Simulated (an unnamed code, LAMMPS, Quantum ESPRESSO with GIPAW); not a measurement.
# From 31P NMR to local structure in P6Li8O19

The model is a phosphate glass of 33 atoms, P6Li8O19, relaxed by DFT. Its 31P parameters were calculated by GIPAW (PBE, shifts against 85 % H3PO4).

Simulated spectrum: 31P MAS at 15 kHz, 16.4 T (282.9 MHz), lines broadened by 2 ppm; rigid lattice, with dipolar and J couplings left out.

δ (ppm), intensity and a bar:
```
      151       0.00 
      140       0.00 
      130       0.01 
      120       0.00 
      109       0.00 
       99       0.00 
       89       0.02 #
       79       0.01 
       68       0.00 
       58       0.00 
       48       0.01 
       37       0.25 #######
       31       0.34 ##########
       27       0.02 #
       24       0.57 #################
       17       0.00 
        7       0.00 
       -3       0.96 #############################
       -4       0.44 #############
       -9       1.00 ##############################
      -14       0.10 ###
      -16       0.76 #######################
      -22       0.65 ###################
      -24       0.10 ###
      -29       0.94 ############################
      -35       0.01 
      -45       0.00 
      -56       0.19 ######
      -66       0.01 
      -76       0.18 #####
      -83       0.31 #########
      -87       0.01 
      -97       0.00 
     -107       0.00 
     -117       0.00 
     -128       0.06 ##
     -138       0.02 #
     -148       0.00 
     -159       0.00 
     -169       0.00 
     -179       0.00 
     -189       0.02 #
     -200       0.00 
     -210       0.00
```

Well-separated maxima, weaker and overlapping ones left out (ppm: height): 37: 0.30, 31: 0.34, 24: 0.57, -3: 0.96, -9: 1.00, -16: 0.76, -22: 0.65, -29: 0.94, -76: 0.21, -83: 0.31. Spinning sidebands lie 53 ppm apart.

```tsv
line	δ_iso (ppm)	span on the shift scale (ppm)
1	-2.8	128.4
2	-8.9	131.6
3	-16.3	177.8
4	-22.5	198.7
5	-28.8	227.5
6	-30.1	185.7
```

Q: Sort the P atoms by their surroundings.

In the model: Q1: lines 1, 2; Q2: lines 3, 4, 5, 6. The classes stand apart in shift.

```tsv
atom	surroundings	further	mean bond (Å)	bridge angle (°)	δ_iso (ppm)
P2	Q1	next 1 P	1.570	132	-2.8
P1	Q1	next 1 P	1.563	161	-8.9
P3	Q2	next 2 P	1.561	138	-16.3
P6	Q2	next 2 P	1.562	135	-22.5
P4	Q2	next 2 P	1.557	141	-28.8
P5	Q2	next 2 P	1.559	147	-30.1
```

The mean 31P shift falls with the number of bridging anions, by 19 ppm per bridge from Q1 to Q2, the order on which Qn assignments rest, though with so few atoms angles weigh in as well. The shares of structural units belong to this one small cell, cooled at 20 K/ps, and are not those of a real glass. The k mesh (2×2×2, shifted) is coarse and was not converged for this cell. The reference line of 31P has a scatter of 0.93 ppm.

Measured cost of this study's runs, whether or not they are used above (PBE, Li8P6O19, 33 atoms, k-mesh 2×2×2, cutoff 50 Ry), all on 4 MPI ranks of Arm Neoverse V1, shared host:

| program | run | wall time |
| --- | --- | --- |
| Quantum ESPRESSO's pw.x | SCF | 4.9 min |
| Quantum ESPRESSO's gipaw.x | NMR shieldings | 49 min |

Each time is that of one step. Some steps read the files of earlier runs, which need not all be listed here.

[Logs are printed without paths, hosts, clocks, repeated set-up lines and the standing remarks that a program may print on its own settings, such as how far it seeks lower states.]

[Hosts, paths, dates, database ids (printed as entryN), source tags and the programs' standing remarks are cut or masked in the printed files.]

[Where a shifted k mesh is named, it is that of the shielding runs; field gradients and relaxations by the unnamed code can have run on the unshifted mesh.]

[This study's Quantum ESPRESSO runs used a patched development version (8.0dev).]
